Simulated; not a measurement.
**MoS2 (P6_3/mmc): band gap by G0W0 on PBE**

How far does one-shot GW move the PBE gap of MoS2 (P6_3/mmc)?

Calculated with an electronic-structure code; PBE, then G0W0 on it, plane waves, PAW.

The database entry behind the starting cell differs from later determinations by our own check (about 0.3 % long), so it need not match the best structure at ambient conditions.

### 1. The structure

It takes space group P6_3/mmc (No. 194, hexagonal). Conventional cell: a = 3.169 Å, b = 3.169 Å, c = 12.324 Å, α = 90.00°, β = 90.00°, γ = 120.00°. Nearest to Mo lie 6 S at 2.41 Å. Nearest to S lie 3 Mo at 2.41 Å. Farther neighbours and most contacts between anions are not listed.

The cell and positions come from the Crystallography Open Database and are kept as given unless a step says otherwise.

### 2. The PBE band structure

Levels along a band path and on the mesh show where this functional puts the band edges.

This step: DFT, PBE, plane waves, PAW; PAW set soft_1.

Contents of input.yaml:

```yaml
crystal:
  lattice:
    - [3.169, 0.0, 0.0]
    - [-1.5845, 2.7444345046, 0.0]
    - [0.0, 0.0, 12.324]
  atoms:
    - { symbol: Mo, position: [0.3333333333, 0.6666666667, 0.25] }
    - { symbol: Mo, position: [0.6666666667, 0.3333333333, 0.75] }
    - { symbol: S, position: [0.3333333333, 0.6666666667, 0.623] }
    - { symbol: S, position: [0.6666666667, 0.3333333333, 0.123] }
    - { symbol: S, position: [0.3333333333, 0.6666666667, 0.877] }
    - { symbol: S, position: [0.6666666667, 0.3333333333, 0.377] }
kpoints:
  mp_grid: { grid: [12, 12, 2] }
  band_path:
    path:
      - [[0.0, 0.0, 0.0], [0.5, 0.0, 0.0], [0.33333333, 0.33333333, 0.0], [0.0, 0.0, 0.0], [0.0, 0.0, 0.5], [0.5, 0.0, 0.5], [0.33333333, 0.33333333, 0.5], [0.0, 0.0, 0.5]]
      - [[0.5, 0.0, 0.5], [0.5, 0.0, 0.0]]
      - [[0.33333333, 0.33333333, 0.5], [0.33333333, 0.33333333, 0.0]]
    npoints: 10
hamiltonian:
  xc: pbe
  pseudopotentials: { kind: paw, paw: { folder: soft_1 } }
scf:
  occupations: { method: fermi_dirac, width: 0.02 }
  n_extra_bands: 6
output:
  eigenvalues: true
  write_density: true
  write_potential: true
  elf: true
  volumetric_format: npy
```

On the command line:

```bash
$ dft run input.yaml --threads 4 --pin off --max-ram 138240MiB --backend cuda --events-out ev --progress --plain --runs-dir out --devices 1 --max-vram 26GiB
```

Numbers of over 12 decimals in the logs are rounded to 6 here.

What it wrote:

```text
scf.n_extra_bands = 6 over 26 filled bands (N_el = 52.0): the run solves 32 bands
GPUs: using 1 of 1 available (devices: 1).
Engine: dft, x86_64-unknown-linux-gnu
Pseudopotentials: kind: paw
Pseudopotential: Mo, paw, valence charge 14, recommended cutoff 420 eV (normal), soft_1/Mo.paw
Pseudopotential: S, paw, valence charge 6, recommended cutoff 420 eV (normal), soft_1/S.paw
Functional definition: PBE
  parameter kappa = 0.804
  parameter beta = 0.066725
  exchange = pbe_x(kappa = kappa, mu = beta*pi^2/3)
  correlation = pbe_c(beta = beta)
device memory: the entry about to start is reckoned to put 2.7 GiB on a device that reports 52.0 GiB free (of which the cap on the GPU budget leaves the run 26.0 GiB)
GPU FFT provider: cuFFT
GPU libraries: cuBLAS 13.8.2, cuFFT 12.4.0, cuSOLVER 12.3.4
Crystal: 6 atoms, lattice volume = 107.183 Å³
Basis set: ecut = 420 eV, 2081 PW (Γ)
Bands: 32, of which v1, the nominal top of the filled ones, is band 26 counted from 1 (25 counted from 0)
Symmetry: 24 space group operations
Space group: P63/mmc (ITA 194), of the structure as read, at distance tolerance 4.8e-5 Å
k-points: 38 of 288
Non-local potential: Mo, projectors of the file, l = 0: 3, l = 1: 2, l = 2: 2, l = 3: 1
Non-local potential: S, projectors of the file, l = 0: 2, l = 1: 2, l = 2: 1
PAW form: soft (Blöchl's): semilocal exchange-correlation on the pseudo side does not see the compensation charge
PAW one-centre angular grid: Mo, 590 points (default); XC on 64 Gauss nodes
PAW one-centre angular grid: S, 110 points (default); XC on 64 Gauss nodes
Initial density: superposition of atomic densities (chi_scale 0.1, normalization cell, long waves kept (reshape's long-wave potential 0.07 eV rms))
Initial wavefunctions: pseudopotential atomic-orbital guess
GPU buffer pool allocated for 51840 grid points (all kernels)
GPU transforms: local potential and band sums: pruned to the plane-wave sphere, on 24×24×90
Functional: x = pbe(κ = 0.804, μ = 0.219515), c = pbe(β = 0.066725)
SCF iter   1: F=—  HF=-13527.129012 eV  |F-HF|=—  |Δ(HF+E_count)|=         —  Δρ=6.09e-2  dr2=5.01e0  ethr=3.10e-3  ⟨swp⟩=9.1  Hψ=6716  notcnv=0
preconditioner: auto → Resta (q_TF=auto, 2.418 Å⁻¹)  ε∞=7.9  [insulator: Δε(μ)=0.762 eV  Ē_g=8.169 eV  σ=0.020 eV  W_gap=1.00  n_scr=26 (ndim 8)  ℏωp=21.5 eV  f_vac=0.001  D(μ)=0.00/eV (n_scr^D=0)  ε∞_Penn≈7.9]
SCF iter   2: F=—  HF=-13525.971958 eV  |F-HF|=—  |Δ(HF+E_count)|=    1.16e0  Δρ=3.17e-2  dr2=1.34e0  ethr=3.10e-3  ⟨swp⟩=2.4  Hψ=2301  notcnv=0
SCF iter   3: F=—  HF=-13525.609241 eV  |F-HF|=—  |Δ(HF+E_count)|=   3.63e-1  Δρ=5.61e-3  dr2=4.81e-2  ethr=2.58e-3  ⟨swp⟩=2.8  Hψ=2154  notcnv=0
SCF iter   4: F=—  HF=-13525.608435 eV  |F-HF|=—  |Δ(HF+E_count)|=   8.06e-4  Δρ=1.34e-3  dr2=2.58e-3  ethr=9.25e-5  ⟨swp⟩=2.4  Hψ=2226  notcnv=0  defer=19
SCF iter   5: F=—  HF=-13525.610400 eV  |F-HF|=—  |Δ(HF+E_count)|=   1.96e-3  Δρ=5.03e-4  dr2=4.55e-4  ethr=4.95e-6  ⟨swp⟩=2.5  Hψ=2583  notcnv=0  defer=19
SCF iter   6: F=—  HF=-13525.610596 eV  |F-HF|=—  |Δ(HF+E_count)|=   1.96e-4  Δρ=9.16e-5  dr2=1.14e-5  ethr=8.75e-7  ⟨swp⟩=2.1  Hψ=1774  notcnv=0  defer=19
SCF iter   7: F=—  HF=-13525.610664 eV  |F-HF|=—  |Δ(HF+E_count)|=   6.77e-5  Δρ=2.58e-5  dr2=6.01e-7  ethr=2.18e-8  ⟨swp⟩=2.5  Hψ=2064  notcnv=0  defer=19
SCF iter   8: F=-13525.610665 eV  HF=-13525.610665 eV  |F-HF|=2.83e-8  |Δ(HF+E_count)|=   1.72e-6  Δρ=4.58e-6  dr2=3.36e-8  ethr=1.92e-10  ⟨swp⟩=7.6  Hψ=4630  notcnv=0
SCF 1 converged in 8 iterations: F = -13525.610665 eV  dr2 = 3.36e-8
  greatest PAW one-centre occupation: 0.999 electrons in one spin orbital (limit 2), on the Mo atom at site 1 (counted from 0), in its partial waves of l = 0
device memory: the entry about to start is reckoned to put 4.0 GiB on a device that reports 51.9 GiB free (of which the cap on the GPU budget leaves the run 26.0 GiB)
NSCF: frozen V_eff on 93 k-points, pencils in batches of 32, up to order 144
SCF converged after 8 iterations
Free energy (F): -13525.610665 eV
Harris-Foulkes:  -13525.610665 eV  (|F-HF|=2.83e-8)
Internal energy: -13525.610665 eV  (E = F + TS)
E sigma→0 (E₀):  -13525.610665 eV
Fermi energy:    11.316721 eV
--- Per-component energies (eV) ---
  E_band       = -312.681048
  E_kinetic    = 1268.381975
  E_local      = -3914.530831  (includes V_loc(G=0)·N_el)
  E_nonlocal   = 433.745203
  E_hartree    = 1514.132363
  E_xc         = -708.952782
  E_vxc        = -771.574701  (∫ρ·V_xc dr)
  E_paw        = -8857.170238  (= ΣΔE_a)
  E_vpaw       = -356.972143  (= ΣTr[D̂ρ^β])
  E_aug_tail   = 0.000091  (compensation charges beyond the density's cutoff)
  E_ewald      = -3261.216446
  E_smearing   = -0.000000  (= −TS)
  E_closure    = 0.000000  (closes the sum)
  Σ components = -13525.610665   (vs F -13525.610665, Δ=0.00e0)
--- Band table (eV; the first three rows and the last of 38) ---
  k-point 0: bands = [... 22 lower, 8.7626, 9.7077, 9.7452, 10.8921, 12.9899, 12.9899, 13.0181, 13.0181, ... 2 higher]
  k-point 1: bands = [... 22 lower, 8.7393, 8.7393, 10.6257, 10.6257, 12.9954, 12.9954, 12.9954, 12.9954, ... 2 higher]
  k-point 2: bands = [... 22 lower, 8.8438, 9.7546, 9.8489, 10.6878, 12.8733, 12.9140, 12.9778, 13.0273, ... 2 higher]
  k-point 37: bands = [... 22 lower, 8.0209, 8.0209, 10.1956, 10.1956, 11.9414, 11.9414, 13.1942, 13.1942, ... 2 higher]
```

Run time: 7 s. Hardware: 1 × NVIDIA H100 80GB HBM3 (shared by 3 runs) with 4 threads of AMD EPYC 7R13 (Zen 3), shared host; peak memory 0.95 GiB.

Reading the cycles: dr2 is the Hartree energy of the density residual (eV), the measure of convergence; HF is the Harris–Foulkes estimate of the energy, which meets the free energy F at convergence.

Numbers from this step:

```yaml
filled_bands: 26
gap: 0.8851 eV
valence_top_at: Γ
conduction_bottom_at: k = (0.167, 0.167, 0.000)
least_direct_gap: 1.654 eV
```

Over mesh and path the gap is 0.885 eV, from k = Γ to k = (0.167, 0.167, 0.000). The least direct gap found is 1.654 eV, at k = (0.333, 0.333, 0.000).

The electronic bands at the labelled points (eV, zero at the top of the highest nominally filled band):

```tsv
point	band 23	band 24	band 25	band 26	band 27	band 28	band 29	band 30
Γ	-2.13	-1.18	-1.15	0.00	2.10	2.10	2.13	2.13
halfway	-2.30	-1.60	-1.49	-1.36	1.21	1.59	1.80	2.04
M	-1.73	-1.53	-1.40	-1.28	1.60	1.64	2.00	2.26
halfway	-2.78	-2.34	-1.09	-0.91	1.45	1.56	2.30	2.41
K	-2.69	-2.69	-0.77	-0.61	1.05	1.05	1.84	2.83
halfway	-1.80	-1.59	-1.49	-1.46	0.89	1.62	1.71	1.80
Γ	-2.13	-1.18	-1.15	0.00	2.10	2.10	2.13	2.13
halfway	-2.14	-1.84	-0.63	-0.06	2.10	2.10	2.12	2.12
A	-2.15	-2.15	-0.27	-0.27	2.10	2.10	2.10	2.10
halfway	-2.05	-2.05	-1.38	-1.38	1.55	1.55	1.69	1.69
L	-1.63	-1.63	-1.33	-1.33	1.62	1.62	2.14	2.14
halfway	-2.60	-2.60	-0.99	-0.99	1.50	1.50	2.33	2.33
H	-2.87	-2.87	-0.70	-0.70	1.05	1.05	2.30	2.30
halfway	-1.75	-1.75	-1.47	-1.47	1.22	1.22	1.82	1.82
A	-2.15	-2.15	-0.27	-0.27	2.10	2.10	2.10	2.10
jump to L	-1.63	-1.63	-1.33	-1.33	1.62	1.62	2.14	2.14
halfway	-1.70	-1.56	-1.38	-1.29	1.60	1.63	2.04	2.22
M	-1.73	-1.53	-1.40	-1.28	1.60	1.64	2.00	2.26
jump to H	-2.87	-2.87	-0.70	-0.70	1.05	1.05	2.30	2.30
halfway	-2.77	-2.77	-0.75	-0.64	1.05	1.05	1.97	2.68
K	-2.69	-2.69	-0.77	-0.61	1.05	1.05	1.84	2.83
```

Electrostatic potential energy in the ac plane at fractional y = 0.333, with atoms of Mo and S within 0.2 Å of it. With pseudopotentials it is smooth inside the atoms' cores, unlike the true potential.

Values in eV, 24 rows by 16 columns, each cell a mean:
```
 15  15  14  14  14  15  15  15  15  15  15  15  15  15  15  15
 12  11  10  10  10  11  13  14  14  15  15  15  15  15  14  13
  8   5   3   2   4   7  10  12  13  13  13  13  13  13  12  11
  8   7   5   5   6   7   9   9   8   6   5   4   5   7   9   9
  7   9  10  10  10   8   3  -5 -17 -27 -31 -32 -29 -21  -9   1
  1   8  10  11   9   4  -8 -28 -43 -44 -44 -44 -44 -43 -34 -14
  3   8  10  11   9   5  -4 -21 -38 -43 -43 -43 -43 -40 -27  -9
  8   9   9   9   9   8   7   3  -4 -11 -15 -16 -12  -6   1   6
  8   6   3   2   4   7   9  10  11  10  10  10  10  11  11  10
 10   7   5   4   6   8  11  12  14  14  14  14  14  14  13  12
 13  13  12  12  12  13  14  14  15  15  15  15  15  15  15  14
 15  15  15  15  15  15  15  15  15  15  15  15  15  15  15  15
 15  15  15  15  15  15  14  14  13  11  11  10  11  12  13  14
 12  14  14  15  14  13  10   5  -5 -14 -19 -19 -16  -8   2   9
  9  12  13  13  13  10   3 -13 -30 -31 -24 -22 -29 -33 -19  -1
  8  10  11  11  11   9   5  -6 -22 -30 -29 -29 -30 -26 -11   2
  7   5   4   3   4   6   7   7   4   0  -3  -4  -1   3   6   7
  1  -4  -8  -9  -6  -1   4   7   9  10  11  11  11  10   8   6
  3  -1  -4  -5  -3   1   5   8   9   9   9   9   9   9   8   6
  8   8   8   7   8   8   7   3  -4 -13 -17 -18 -15  -7   1   6
  8  11  12  12  12   9   3 -12 -29 -31 -25 -24 -30 -32 -18   0
 10  13  14  14  13  11   6  -7 -24 -30 -28 -27 -30 -27 -13   2
 13  14  15  15  15  14  12  10   5   0  -4  -4  -2   3   8  12
 15  15  15  15  15  15  15  15  14  14  14  14  14  14  15  15
```
Columns run along a (3.2 Å; values clipped at the 3rd and 97th percentile), rows up along c (12.3 Å). Atoms in or near the plane, at fractional coordinates: Mo at (0.67, 0.75), S at (0.67, 0.12), S at (0.67, 0.38).

Valence density in the ac plane at fractional y = 0.333, with atoms of Mo and S within 0.2 Å of it. It is the smooth field of the valence electrons, not physical close to the nuclei.

Ten steps, logarithmic in the rise over the least value, from '0' (0.0 e/Å³) to '9' (6.8 e/Å³), each cell a mean:
```
0111110000000000
2333322110000112
3444443322112223
4444444333443333
3333334567887654
4333335789999976
4333335689999875
4444444456666544
4444443333222333
3444433221111123
1222221100000011
0000000000000000
0000001223333221
2110123455555543
3222234565445655
4322334565555655
3333334445555444
4555544333333333
4455444333333333
4333334555555554
4322234565445655
3211234555555654
1100012345555432
0000000112222110
```
Columns run along a (3.2 Å), rows up along c (12.3 Å). Atoms in or near the plane, at fractional coordinates: Mo at (0.67, 0.75), S at (0.67, 0.12), S at (0.67, 0.38).

(Part 1 of 2 ends here.)

[Paths, hosts, dates, memory and timing lines, banners, echoed tables and standing remarks are left out of the program output.]

[Logs are printed without paths, hosts, clocks, repeated set-up lines and the standing remarks that a program may print on its own settings, such as how far it seeks lower states.]

[Runs of the session that timed out or met a known fault of the program may be left out.]

[Cells called generated may have been cut or substituted from an entry of the Crystallography Open Database or the Materials Project.]

[Hosts, paths, dates, database ids (printed as entryN), source tags and the programs' standing remarks are cut or masked in the printed files.]

[Where an RPA ε∞ is given, it is that of the G0W0 mesh and is not shown converged in it. Names of k-points follow the symmetry that the program found, which can be lower than the space group named. Band edges on a path are those of the sampled points; other points can move an edge, and change direct to indirect where valleys lie close.]

[Hybrid gaps are those of their k-mesh and are not shown converged in it.]
